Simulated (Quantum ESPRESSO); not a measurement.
**Band extrema and thermoelectric coefficients of Ba2SeS (invented, started as alpha-NaFeO2)**

Aim: where do the bands of Ba2SeS (invented, started as alpha-NaFeO2) have their extrema, how heavy are electrons and holes, and what Seebeck coefficient follows?

Main program and level: Quantum ESPRESSO 7.5; DFT PBE, scalar-relativistic, plane waves, SG15 norm-conserving pseudopotentials.

### Step 1. Starting point

Symmetry: R-3m, No. 166, trigonal system. The conventional cell has a = 4.610 Å, b = 4.610 Å, c = 22.586 Å, α = 90.00°, β = 90.00°, γ = 120.00°. S has 6 Ba at 3.26 Å nearest. Se has 6 Ba at 3.26 Å nearest. Nearest to Ba lie 3 Se at 3.26 Å and 3 S at 3.26 Å. Farther neighbours and most contacts between anions are not listed.

### Step 2. A first look on a coarse mesh

A cheap first run: it tells metal from semiconductor and sets the mesh and the occupations of what follows.

The input, probe.in:

```
&control
   calculation = 'scf'
   prefix = 'x'
   outdir = './tmp'
   pseudo_dir = './pseudo'
   tprnfor = .true.
   tstress = .true.
   verbosity = 'high'
/
&system
   ibrav = 0
   nat = 4
   ntyp = 3
   ecutwfc = 60.0
   occupations = 'smearing'
   smearing = 'gaussian'
   degauss = 0.01
/
&electrons
   conv_thr = 1.0d-07
   mixing_beta = 0.7
   electron_maxstep = 100
/
ATOMIC_SPECIES
 S      32.0600  S.upf
 Se     78.9710  Se.upf
 Ba    137.3270  Ba.upf
CELL_PARAMETERS angstrom
     2.305167979    1.330889353    7.528648000
    -2.305167979    1.330889353    7.528648000
     0.000000000   -2.661778707    7.528648000
ATOMIC_POSITIONS crystal
 S      0.000000000   0.000000000   0.000000000
 Se     0.500000000   0.500000000   0.500000000
 Ba     0.250000000   0.250000000   0.250000000
 Ba     0.750000000   0.750000000   0.750000000
K_POINTS automatic
 6 6 6 0 0 0
```

Run with:

```console
OMP_NUM_THREADS=1 mpirun -n 4 pw.x -nk 4 -in probe.in > probe.out
```

Log:

```text
Program PWSCF v.7.5

     This program is part of the open-source Quantum ESPRESSO suite
     for quantum simulation of materials; please cite
         "P. Giannozzi et al., J. Phys.:Condens. Matter 21 395502 (2009);
         "P. Giannozzi et al., J. Phys.:Condens. Matter 29 465901 (2017);
         "P. Giannozzi et al., J. Chem. Phys. 152 154105 (2020);
     in publications or presentations arising from this work. More details at

     Message from routine setup:
     using ibrav=0 with symmetry is DISCOURAGED, use correct ibrav instead

     G-vector sticks info
     --------------------
     sticks:   dense  smooth     PW     G-vecs:    dense   smooth      PW
     Sum        2407    2407    721                58715    58715    9459

     Using Slab Decomposition

     bravais-lattice index     =            0
     lattice parameter (alat)  =      15.0901  a.u.
     unit-cell volume          =     935.2105 (a.u.)^3
     number of atoms/cell      =            4
     number of atomic types    =            3
     number of electrons       =        32.00
     number of Kohn-Sham states=           20
     kinetic-energy cutoff     =      60.0000  Ry
     charge density cutoff     =     240.0000  Ry
     scf convergence threshold =      1.0E-07
     mixing beta               =       0.7000
     number of iterations used =            8  plain     mixing
     Exchange-correlation= PBE
                           (   1   4   3   4   0   0   0)

     celldm(1)=  15.090100  celldm(2)=   0.000000  celldm(3)=   0.000000
     celldm(4)=   0.000000  celldm(5)=   0.000000  celldm(6)=   0.000000

     crystal axes: (cart. coord. in units of alat)
               a(1) = (   0.288675   0.166667   0.942809 )
               a(2) = (  -0.288675   0.166667   0.942809 )
               a(3) = (   0.000000  -0.333333   0.942809 )

     reciprocal axes: (cart. coord. in units 2 pi/alat)
               b(1) = (  1.732051  1.000000  0.353553 )
               b(2) = ( -1.732051  1.000000  0.353553 )
               b(3) = (  0.000000 -2.000000  0.353553 )

     PseudoPot. # 1 for S  read from file:
     ./pseudo/S.upf
     Pseudo is Norm-conserving, Zval =  6.0
     Using radial grid of  602 points,  4 beta functions with:
                l(1) =   0
                l(2) =   0
                l(3) =   1
                l(4) =   1

     PseudoPot. # 2 for Se read from file:
     ./pseudo/Se.upf
     Pseudo is Norm-conserving, Zval =  6.0
     Using radial grid of  602 points,  6 beta functions with:
                l(1) =   0
                l(2) =   0
                l(3) =   1
                l(4) =   1
                l(5) =   2
                l(6) =   2

     PseudoPot. # 3 for Ba read from file:
     ./pseudo/Ba.upf
     Pseudo is Norm-conserving, Zval = 10.0
     Using radial grid of  602 points,  8 beta functions with:
                l(1) =   0
                l(2) =   0
                l(3) =   1
                l(4) =   1
                l(5) =   2
                l(6) =   2
                l(7) =   3
                l(8) =   3

     atomic species   valence    mass     pseudopotential
     S                 6.00    32.06000     S ( 1.00)
     Se                6.00    78.97100     Se( 1.00)
     Ba               10.00   137.32700     Ba( 1.00)

     12 Sym. Ops., with inversion, found

                                    s                        frac. trans.

      isym =  1     identity

 cryst.   s( 1) = (     1          0          0      )
                  (     0          1          0      )
                  (     0          0          1      )

 cart.    s( 1) = (  1.0000000  0.0000000  0.0000000 )
                  ( -0.0000000  1.0000000 -0.0000000 )
                  (  0.0000000  0.0000000  1.0000000 )

      isym =  2     180 deg rotation - cart. axis [1,0,0]

 cryst.   s( 2) = (     0         -1          0      )
                  (    -1          0          0      )
                  (     0          0         -1      )

 cart.    s( 2) = (  1.0000000 -0.0000000 -0.0000000 )
                  ( -0.0000000 -1.0000000  0.0000000 )
                  (  0.0000000 -0.0000000 -1.0000000 )

      isym =  3     120 deg rotation - cryst. axis [0,0,1]

 cryst.   s( 3) = (     0          1          0      )
                  (     0          0          1      )
                  (     1          0          0      )

 cart.    s( 3) = ( -0.5000000 -0.8660254 -0.0000000 )
                  (  0.8660254 -0.5000000 -0.0000000 )
                  (  0.0000000 -0.0000000  1.0000000 )

      isym =  4     120 deg rotation - cryst. axis [0,0,-1]

 cryst.   s( 4) = (     0          0          1      )
                  (     1          0          0      )
                  (     0          1          0      )

 cart.    s( 4) = ( -0.5000000  0.8660254  0.0000000 )
                  ( -0.8660254 -0.5000000 -0.0000000 )
                  ( -0.0000000  0.0000000  1.0000000 )

      isym =  5     180 deg rotation - cryst. axis [0,1,0]

 cryst.   s( 5) = (    -1          0          0      )
[...]
cart.    s( 5) = ( -0.5000000 -0.8660254 -0.0000000 )
[...]
isym =  6     180 deg rotation - cryst. axis [1,1,0]

 cryst.   s( 6) = (     0          0         -1      )
[...]
cart.    s( 6) = ( -0.5000000  0.8660254  0.0000000 )
[...]
isym =  7     inversion

 cryst.   s( 7) = (    -1          0          0      )
[...]
cart.    s( 7) = ( -1.0000000 -0.0000000 -0.0000000 )
[...]
isym =  8     inv. 180 deg rotation - cart. axis [1,0,0]

 cryst.   s( 8) = (     0          1          0      )
[...]
cart.    s( 8) = ( -1.0000000  0.0000000  0.0000000 )
[...]
isym =  9     inv. 120 deg rotation - cryst. axis [0,0,1]

 cryst.   s( 9) = (     0         -1          0      )
[...]
cart.    s( 9) = (  0.5000000  0.8660254  0.0000000 )
[...]
isym = 10     inv. 120 deg rotation - cryst. axis [0,0,-1]

 cryst.   s(10) = (     0          0         -1      )
[...]
cart.    s(10) = (  0.5000000 -0.8660254 -0.0000000 )
[...]
isym = 11     inv. 180 deg rotation - cryst. axis [0,1,0]

 cryst.   s(11) = (     1          0          0      )
                  (     0          0          1      )
                  (     0          1          0      )

 cart.    s(11) = (  0.5000000  0.8660254  0.0000000 )
                  (  0.8660254 -0.5000000 -0.0000000 )
[...]
k =-0.2887-0.1667 0.2946 (  7343 PWs)   bands (ev):

[...]
k =-0.2887 1.5000 0.0000 (  7327 PWs)   bands (ev):

[...]
k =-0.2887 1.1667 0.0589 (  7329 PWs)   bands (ev):

[...]
k =-0.2887 0.8333 0.1179 (  7346 PWs)   bands (ev):

[...]
k = 1.1547 0.6667-0.2946 (  7335 PWs)   bands (ev):

[...]
k = 1.1547 0.3333-0.2357 (  7338 PWs)   bands (ev):

[...]
k = 1.1547-0.0000-0.1768 (  7338 PWs)   bands (ev):

[...]
occupation numbers
[...]
k = 0.8660 0.5000-0.1768 (  7349 PWs)   bands (ev):

[...]
occupation numbers
[...]
k =-0.0000-0.0000 0.3536 (  7349 PWs)   bands (ev):

[...]
occupation numbers
[...]
k =-0.0000 1.6667 0.0589 (  7341 PWs)   bands (ev):

[...]
occupation numbers
[...]
k =-0.0000 1.3333 0.1179 (  7333 PWs)   bands (ev):

[...]
7.9617   9.9874  10.5056  10.8278

     occupation numbers
[...]
0.0000   0.0000   0.0000   0.0000

          k = 1.4434 0.8333-0.2357 (  7329 PWs)   bands (ev):

[...]
8.7751   9.4078   9.9424  10.1666

     occupation numbers
[...]
0.0000   0.0000   0.0000   0.0000

          k = 1.4434 0.5000-0.1768 (  7320 PWs)   bands (ev):

   -20.5819 -20.5806  -6.5177  -6.3043  -5.8330  -5.8252  -5.7754  -5.7712
    -4.4171  -4.0763   4.2029   4.2306   4.8677   4.9419   5.1926   5.1969
     8.7181   8.7542  10.6494  10.7442

     occupation numbers
     1.0000   1.0000   1.0000   1.0000   1.0000   1.0000   1.0000   1.0000
     1.0000   1.0000   1.0000   1.0000   1.0000   1.0000   1.0000   1.0000
     0.0000   0.0000   0.0000   0.0000

          k =-0.0000 0.0000-0.5303 (  7350 PWs)   bands (ev):

   -20.5963 -20.5942  -6.4848  -6.2525  -5.7220  -5.7220  -5.7200  -5.7200
    -4.4163  -4.0841   4.3471   4.4991   4.9602   4.9602   5.0161   5.0161
     9.3964   9.5714  10.0678  10.0685

     occupation numbers
     1.0000   1.0000   1.0000   1.0000   1.0000   1.0000   1.0000   1.0000
     1.0000   1.0000   1.0000   1.0000   1.0000   1.0000   1.0000   1.0000
     0.0000   0.0000   0.0000   0.0000

     the Fermi energy is     6.2800 ev

!    total energy              =    -142.90435528 Ry
     estimated scf accuracy    <          4.1E-09 Ry
     smearing contrib. (-TS)   =      -0.00000000 Ry
     internal energy E=F+TS    =    -142.90435528 Ry

     The total energy is F=E-TS. E is the sum of the following terms:
     one-electron contribution =     -15.93471289 Ry
     hartree contribution      =      19.10711751 Ry
     xc contribution           =     -23.63404870 Ry
     ewald contribution        =    -122.44271120 Ry

     convergence has been achieved in   9 iterations

     Forces acting on atoms (cartesian axes, Ry/au):

     atom    1 type  1   force =     0.00000000   -0.00000000   -0.00000000
     atom    2 type  2   force =    -0.00000000    0.00000000   -0.00000000
     atom    3 type  3   force =     0.00000000    0.00000000    0.01999565
     atom    4 type  3   force =     0.00000000    0.00000000   -0.01999565
     The non-local contrib.  to forces
     atom    1 type  1   force =     0.00000000    0.00000000    0.00000000
     atom    2 type  2   force =    -0.00000000   -0.00000000    0.00000000
     atom    3 type  3   force =    -0.00000000    0.00000000    0.00910121
     atom    4 type  3   force =     0.00000000    0.00000000   -0.00910121
     The ionic contribution  to forces
     atom    1 type  1   force =     0.00000000   -0.00000000   -0.00000000
     atom    2 type  2   force =     0.00000000   -0.00000000   -0.00000000
     atom    3 type  3   force =     0.00000000   -0.00000000   -0.00000000
     atom    4 type  3   force =    -0.00000000    0.00000000   -0.00000000
     The local contribution  to forces
     atom    1 type  1   force =     0.00000000    0.00000000   -0.00000000
     atom    2 type  2   force =    -0.00000000   -0.00000000   -0.00000000
     atom    3 type  3   force =     0.00000000   -0.00000000    0.01084534
     atom    4 type  3   force =    -0.00000000    0.00000000   -0.01084534
     The core correction contribution to forces
[...]
The Hubbard contrib.    to forces
     atom    1 type  1   force =     0.00000000    0.00000000    0.00000000
     atom    2 type  2   force =     0.00000000    0.00000000    0.00000000
     atom    3 type  3   force =     0.00000000    0.00000000    0.00000000
     atom    4 type  3   force =     0.00000000    0.00000000    0.00000000
     The SCF correction term to forces
     atom    1 type  1   force =     0.00000000    0.00000000   -0.00000000
     atom    2 type  2   force =     0.00000000    0.00000000   -0.00000000
     atom    3 type  3   force =     0.00000000    0.00000000    0.00004911
     atom    4 type  3   force =     0.00000000   -0.00000000   -0.00004911

     Total force =     0.028278     Total SCF correction =     0.000069

     Computing stress (Cartesian axis) and pressure

          total   stress  (Ry/bohr**3)                   (kbar)     P=        4.80
   0.00003262   0.00000000  -0.00000000            4.80        0.00       -0.00
   0.00000000   0.00003262   0.00000000            0.00        4.80        0.00
   0.00000000   0.00000000   0.00003275            0.00        0.00        4.82

     kinetic stress (kbar)   4042.90     -0.00     -0.00
                               -0.00   4042.90      0.00
                                0.00      0.00   4042.83

     local   stress (kbar)  -1254.17     -0.00     -0.00
                               -0.00  -1254.17      0.00
                               -0.00      0.00  -1253.89

     nonloc. stress (kbar)   3787.67     -0.00     -0.00
                               -0.00   3787.67      0.00
                               -0.00      0.00   3787.55

     hartree stress (kbar)   1001.84     -0.00     -0.00
                               -0.00   1001.84      0.00
                               -0.00      0.00   1001.79

     exc-cor stress (kbar)  -1153.52      0.00     -0.00
                                0.00  -1153.52     -0.00
                               -0.00     -0.00  -1153.53

     corecor stress (kbar)      0.00      0.00      0.00
                                0.00      0.00      0.00
                                0.00      0.00      0.00

     ewald   stress (kbar)  -6419.93      0.00     -0.00
                                0.00  -6419.93      0.00
                               -0.00      0.00  -6419.93

     hubbard stress (kbar)      0.00      0.00      0.00
                                0.00      0.00      0.00
                                0.00      0.00      0.00

     DFT-D   stress (kbar)      0.00      0.00      0.00
[...]
XDM     stress (kbar)      0.00      0.00      0.00
[...]
dft-nl  stress (kbar)      0.00      0.00      0.00
                                0.00      0.00      0.00
                                0.00      0.00      0.00

     TS-vdW  stress (kbar)      0.00      0.00      0.00
                                0.00      0.00      0.00
                                0.00      0.00      0.00

     MDB     stress (kbar)      0.00      0.00      0.00
                                0.00      0.00      0.00
                                0.00      0.00      0.00

     3D-RISM stress (kbar)      0.00      0.00      0.00
                                0.00      0.00      0.00
                                0.00      0.00      0.00

     Writing all to output data dir ./tmp/x.save/ :
     XML data file, charge density, pseudopotentials, collected wavefunctions

   JOB DONE.
```

Run time: 40 s. Hardware: 4 MPI ranks of AMD EPYC 9R14 (Zen 4), shared host; peak memory 0.18 GiB; 2.7 min of CPU time.

Numbers from this step:

```yaml
free_energy: -1944.3128 eV
energy_per_atom: -486.0782 eV
volume_per_atom: 34.65 Å³
pressure: 0.4807 GPa
gap_on_the_ground_state_mesh: 2.098 eV
```

Force by atom:

```csv
atom,x (eV/Å),y (eV/Å),z (eV/Å),size
S1,0.000,0.000,0.000,0.000
Se2,0.000,0.000,0.000,0.000
Ba3,0.000,0.000,0.514,0.514
Ba4,0.000,0.000,-0.514,0.514
```

The cell starts near rest (0.5 GPa), and the mesh shows a gap of 2.10 eV.

(Part 1 of 5 ends here.)

[Launcher and loader lines and one remark on files are left out of these logs.]

[Logs are printed without paths, hosts, clocks, repeated set-up lines and the standing remarks that a program may print on its own settings, such as how far it seeks lower states.]

[Hosts, paths, dates, database ids (printed as entryN), source tags and the programs' standing remarks are cut or masked in the printed files.]
